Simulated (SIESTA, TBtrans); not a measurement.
# Green-function transport: 21 atomic layers of Ge(001), Ge-terminated, between Au(100) leads (relaxed at zero bias, lead layers held), part 3 of 3

Aim: how much does the transmission of 21 atomic layers of Ge(001), Ge-terminated, between Au(100) leads (relaxed at zero bias, lead layers held) hang on the level of theory, and what does each level cost? The current runs along the third cell vector; the first and last atoms are layers of the leads.

SIESTA 5.4.2 and TBtrans 5.4.2; PBE, numerical atomic orbitals (DZP), PseudoDojo norm-conserving files converted to PSML; other levels are named step by step (the session's first sound run).

So far, conductance (G₀): step 5 (transmission at zero bias, case PBE, DZP, periodic) 0.0703. Also open channels of the lead: step 5 1.83.

## Step 6: The junction at zero bias, case basis SZP

This step: PBE, numerical atomic orbitals (SZP), PseudoDojo norm-conserving files converted to PSML; periodic run of the junction (SIESTA 5.4.2).

Changed here: basis SZP. A smaller basis is cheaper as a rule and a larger one more complete; the conductance shows what that is worth. The electrode was run again at this level first.

The input, DEV.fdf:

```
SystemLabel DEV
NumberOfAtoms 47
NumberOfSpecies 2
%block ChemicalSpeciesLabel
  1 79 Au
  2 32 Ge
%endblock ChemicalSpeciesLabel
LatticeConstant 1.0 Ang
%block LatticeVectors
  4.170000 0.000000 0.000000
  0.000000 4.170000 0.000000
  0.000000 0.000000 56.441032
%endblock LatticeVectors
AtomicCoordinatesFormat Ang
%block AtomicCoordinatesAndAtomicSpecies
  0.000000 0.000000 1.042500 1
  2.085000 2.085000 1.042500 1
  2.085000 0.000000 3.127500 1
  0.000000 2.085000 3.127500 1
  0.000000 0.000000 5.212500 1
  2.085000 2.085000 5.212500 1
  2.085000 0.000000 7.297500 1
  0.000000 2.085000 7.297500 1
  -0.000000 0.000000 9.348392 1
  2.085000 2.085000 9.310881 1
  2.085000 -0.000000 11.266019 1
  0.000000 2.085000 11.552116 1
  0.000000 -0.000000 13.079261 2
  2.085000 -0.000000 14.532591 2
  2.085000 2.085000 15.940665 2
  -0.000000 2.085000 17.340745 2
  -0.000000 -0.000000 18.734068 2
  2.085000 -0.000000 20.138116 2
  2.085000 2.085000 21.541870 2
  -0.000000 2.085000 22.952236 2
  -0.000000 0.000000 24.360285 2
  2.085000 -0.000000 25.769659 2
  2.085000 2.085000 27.178246 2
  -0.000000 2.085000 28.586663 2
  -0.000000 -0.000000 29.996236 2
  2.085000 0.000000 31.404122 2
  2.085000 2.085000 32.814145 2
  0.000000 2.085000 34.217598 2
  0.000000 -0.000000 35.621161 2
  2.085000 -0.000000 37.014235 2
  2.085000 2.085000 38.413828 2
  -0.000000 2.085000 39.823427 2
  -0.000000 -0.000000 41.277495 2
  2.085000 0.000000 42.805740 1
  0.000000 2.085000 43.095606 1
  0.000000 0.000000 45.018822 1
  2.085000 2.085000 45.054346 1
  2.085000 0.000000 47.083153 1
  -0.000000 2.085000 47.082266 1
  0.000000 0.000000 49.143532 1
  2.085000 2.085000 49.143532 1
  2.085000 0.000000 51.228532 1
  0.000000 2.085000 51.228532 1
  0.000000 0.000000 53.313532 1
  2.085000 2.085000 53.313532 1
  2.085000 0.000000 55.398532 1
  0.000000 2.085000 55.398532 1
%endblock AtomicCoordinatesAndAtomicSpecies
XC.Functional GGA
XC.Authors PBE
PAO.BasisSize SZP
PAO.EnergyShift 0.01 Ry
PAO.SplitNorm 0.15
Mesh.Cutoff 300 Ry
ElectronicTemperature 300 K
Spin non-polarized
MaxSCFIterations 200
SCF.MustConverge true
SCF.DM.Tolerance 0.0001
SCF.H.Tolerance 0.001 eV
SCF.Mixer.Method Pulay
SCF.Mixer.Weight 0.05
SCF.Mixer.History 10
WriteMullikenPop 1
%block kgrid.MonkhorstPack
  6 0 0 0.0
  0 6 0 0.0
  0 0 2 0.0
%endblock kgrid.MonkhorstPack
%block TS.Elecs
  Left
  Right
%endblock TS.Elecs
%block TS.Elec.Left
  HS ELEC.TSHS
  DM-init bulk
  chemical-potential Left
  semi-inf-direction -A3
  electrode-position 1
  bulk true
  Eta 0.0001 eV
  Out-of-core true
  tbt.Out-of-core false
%endblock TS.Elec.Left
%block TS.Elec.Right
  HS ELEC.TSHS
  DM-init bulk
  chemical-potential Right
  semi-inf-direction +A3
  electrode-position end -1
  bulk true
  Eta 0.0001 eV
  Out-of-core true
  tbt.Out-of-core false
%endblock TS.Elec.Right
%block TS.ChemPots
  Left
  Right
%endblock TS.ChemPots
%block TS.ChemPot.Left
  mu V/2
  contour.eq
    begin
      C-Left
      T-Left
    end
%endblock TS.ChemPot.Left
%block TS.Contour.C-Left
  part circle
  from -130.0 eV + V/2 to -10 kT + V/2
  points 40
  method g-legendre
%endblock TS.Contour.C-Left
%block TS.Contour.T-Left
  part tail
  from prev to inf
  points 10
  method g-fermi
%endblock TS.Contour.T-Left
%block TS.ChemPot.Right
  mu -V/2
  contour.eq
    begin
      C-Right
      T-Right
    end
%endblock TS.ChemPot.Right
%block TS.Contour.C-Right
  part circle
  from -130.0 eV - V/2 to -10 kT - V/2
  points 40
  method g-legendre
%endblock TS.Contour.C-Right
%block TS.Contour.T-Right
  part tail
  from prev to inf
  points 10
  method g-fermi
%endblock TS.Contour.T-Right
TS.Elecs.Neglect.Principal true
TS.Contours.Eq.Pole 2.5 eV
%block TS.Contours.nEq
  neq
%endblock TS.Contours.nEq
%block TS.Contour.nEq.neq
  part line
  from -|V|/2 - 5 kT to |V|/2 + 5 kT
  delta 0.02 eV
  method mid-rule
%endblock TS.Contour.nEq.neq
Diag.ParallelOverK true
SaveElectrostaticPotential true
DM.UseSaveDM true
SolutionMethod diagon
TS.HS.Save true
```

Started as:

```bash
$ OMP_NUM_THREADS=1 mpirun -n 4 siesta DEV.fdf > szp.scf0.out
```

The log of the run:

```text
[...]
initatomlists: Number of atoms, orbitals, and projectors:     47   632  1028
siesta: k-grid: Number of k-points = 46
Attempting to read DM from file... Failed...
InitMesh: MESH = 48 x 48 x 600 = 1382400
[...]
iscf     Eharris(eV)        E_KS(eV)     FreeEng(eV)     dDmax    Ef(eV) dHmax(eV)
[...]
scf:   27  -155817.518666  -155817.518664  -155817.542968  0.000076 -2.664560  0.003310
   scf:   28  -155817.518668  -155817.518666  -155817.542970  0.000047 -2.664560  0.002919
   scf:   29  -155817.518672  -155817.518670  -155817.542973  0.000120 -2.664460  0.001167
   scf:   30  -155817.518670  -155817.518670  -155817.542973  0.000031 -2.664435  0.000818
[...]
SCF Convergence by DM+H criterion
max |DM_out - DM_in|         :     0.0000305811
max |H_out - H_in|      (eV) :     0.0008184165
SCF cycle converged after 30 iterations
siesta:         Total = -155817.518670
siesta:         Fermi =      -2.664435
Job completed
```

Elapsed: 8.2 min, on 4 MPI ranks of Arm Neoverse V1, shared host; peak memory 1.5 GiB.

Numbers from this step:

```
free energy  : -155817.5430 eV
Fermi energy : -2.664 eV
orbitals     : 632
lead step    : -0.02563 eV
```

Counted from each run's Fermi level, the end layer's on-site energies lie 0.026 eV from those of the bulk electrode, a small step on average. The largest force on an atom between the electrode layers is 0.55 eV/Å.

## Step 7: Transmission at zero bias, case basis SZP

This step: PBE, numerical atomic orbitals (SZP), PseudoDojo norm-conserving files converted to PSML; Hamiltonian of the periodic cell between leads' self-energies (TBtrans 5.4.2).

The input, TBT.fdf:

```
TS.Voltage 0 eV
TBT.HS DEV.TSHS
%block TBT.k
  8 0 0 0.0
  0 8 0 0.0
  0 0 1 0.0
%endblock TBT.k
%block TBT.Contour.line
  from -1.02 eV to 1.02 eV
  delta 0.04 eV
  method mid-rule
%endblock TBT.Contour.line
TBT.T.Bulk true
TBT.DOS.Gf true
TBT.T.Eig 3
TBT.Elecs.Eta 0.0001 eV
%include DEV.fdf
```

Started as:

```bash
$ OMP_NUM_THREADS=1 mpirun -n 4 tbtrans TBT.fdf > szp.tbt0.out
```

The log of the run:

```text
[set-up: chosen lines alone; mixer, timer, moment and ruler lines and repeats of a warning are left out throughout]
                           *  WELCOME TO TBtrans  *
reinit: Reading from file TBT.fdf
reinit: System Label: DEV
tbt: Number of transport k-points = 34
tbt: Electronic temperature (reference)             =  300.0000 K
tbt: No applied bias
tbt:           >> Electrodes <<
tbt: >> Left
tbt:   Chemical shift                               =    0.000000 eV
tbt:   Electronic temperature                       =  300.000000 K
[...]
tbt:   Electronic temperature                       =  300.000000 K
tbt:   Electrode self-energy imaginary Eta          =  0.1000E-03 eV
ts:              >> TBtrans contour <<
 Left principal cell is perfect!
 Right principal cell is perfect!
Region (31): [A]-device
  [ 9 -- 39 ]
  [ 1 -- 8 ]
  [ 9 -- 14 ]
  [ 40 -- 47 ]
  [ 34 -- 39 ]
Region (6): [TRI] device region
tbt: [memory] sum of electrode and sparse: 9.579 MB
tbt: Estimated file size of DEV.TBT.nc: 4.228 MB
[...]
Currents (ensure entire Fermi function window):
Left -> Right, V [V] / I [A]:  0.00000     V /  0.00000     A
Left -> Right, V [V] / P [W]:  0.00000     V /  0.00000     W
```

Wall time 69 s (4 MPI ranks); peak memory 0.21 GiB.

This step gave:

| Quantity | Value |
| --- | --- |
| transmission at the Fermi level | 0.06318 |
| open channels of the lead | 1.828 |
| conductance | 0.06073 G₀ |
| conductance per area | 2.71e13 S/m² |
| thermopower | -27.76 μV/K |

One spin. Transmission against energy, zero at the Fermi level:

```
energy (eV)  transmission
     -1.000         0.195
     -0.920         0.269
     -0.880         0.269
     -0.800         0.124
     -0.720        0.0882
     -0.640        0.0266
     -0.600        0.0144
     -0.520        0.0392
     -0.440         0.106
     -0.400         0.116
     -0.360        0.0919
     -0.320        0.0612
     -0.240        0.0303
     -0.160        0.0208
     -0.120        0.0254
     -0.040        0.0518
      0.000        0.0632
      0.040        0.0709
      0.120        0.0785
      0.160        0.0856
      0.240         0.104
      0.320         0.134
      0.360         0.151
      0.440         0.178
      0.520         0.176
      0.600         0.165
      0.640         0.171
      0.720         0.178
      0.800         0.188
      0.880         0.221
      0.920         0.243
      1.000         0.242
```

The conductance is 0.0607 G0, 14 % under that of the case PBE, DZP, periodic. The largest eigenchannels at the Fermi level pass 0.054 and 0.0090 (means over the transverse mesh). The thermopower is negative, since T(E) rises through the Fermi level. Per area that is a resistance of 0.0370 Ω µm².

## Step 8: Levels compared

This step: transmission of one junction over levels of basis, functional and code, with cost (SIESTA post-processed).

The levels are set side by side. They share one geometry, unless a row names other leads, so they differ by the settings that each row names.

Times from shared hosts. Ladder, by row:

```
             level  program  T at E_F, sum over listed spins  conductance (G0)  r.m.s. of T(E) from the first row  core-minutes, all zero-bias steps
PBE, DZP, periodic  TBtrans                          0.07344           0.07028                                  0                              95.33
         basis SZP  TBtrans                          0.06318           0.06073                            0.01938                              37.88
```

1e-10 stands for smaller values and for energies where a level's lead has no channel. The transmission by energy, zero at the Fermi level:

```
energy (eV)  PBE, DZP, periodic  basis SZP
     -1.000               0.232      0.195
     -0.920               0.260      0.269
     -0.840               0.242      0.201
     -0.800               0.151      0.124
     -0.720              0.0900     0.0882
     -0.600              0.0157     0.0144
     -0.520              0.0443     0.0392
     -0.440               0.101      0.106
     -0.320              0.0717     0.0612
     -0.240              0.0354     0.0303
     -0.160              0.0230     0.0208
     -0.040              0.0578     0.0518
      0.000              0.0734     0.0632
      0.040              0.0839     0.0709
      0.160              0.0982     0.0856
      0.240               0.120      0.104
      0.320               0.152      0.134
      0.440               0.174      0.178
      0.520               0.169      0.176
      0.600               0.169      0.165
      0.720               0.195      0.178
      0.800               0.205      0.188
      0.920               0.253      0.243
      1.000               0.237      0.242
```

## Step 9: Outcome

| Item | Value |
| --- | --- |
| conductance, PBE, DZP, periodic | 0.0703 G₀ |
| conductance, basis SZP | 0.0607 G₀ |
| largest force component left on a free atom in the relaxation shown, at its settings | 0.0988 eV/Å |

**Reading.** The conductance is 0.0703 G0 by PBE, DZP, periodic and spans 0.0607 (basis SZP) to 0.0703 G0 (PBE, DZP, periodic) over the 2 levels of the ladder counted here; side tests aren't counted. So the choice matters moderately. In the case PBE, DZP, periodic the junction passes 3.8 % of what the lead's channels allow. Among rungs that give a conductance the cost spans 38 to 95 core-minutes on shared hosts, where costs within about 30 % count as alike and the number of cycles enters too; no other level comes within 10 % of the conductance by PBE, DZP, periodic. The transverse mesh and the energy step were not refined, so the conductance is not shown to be converged. The barrier is strained to the lead's lattice, with one termination and registry; semilocal functionals give it too small a gap. Spin-orbit coupling is left out. Of the session's 8 records, 1 is not shown: repeated electrode runs and relaxations, cycles of the same form as earlier ones, some side tests of settings, or summaries that rest on unsound runs.

[Logs are printed without paths, hosts, clocks, repeated set-up lines and the standing remarks that a program may print on its own settings, such as how far it seeks lower states.]

[Hosts, paths, dates, database ids (printed as entryN), source tags and the programs' standing remarks are cut or masked in the printed files.]

[The hand estimate by Mott's formula is printed only where it lies within 25 % of the full integral.]
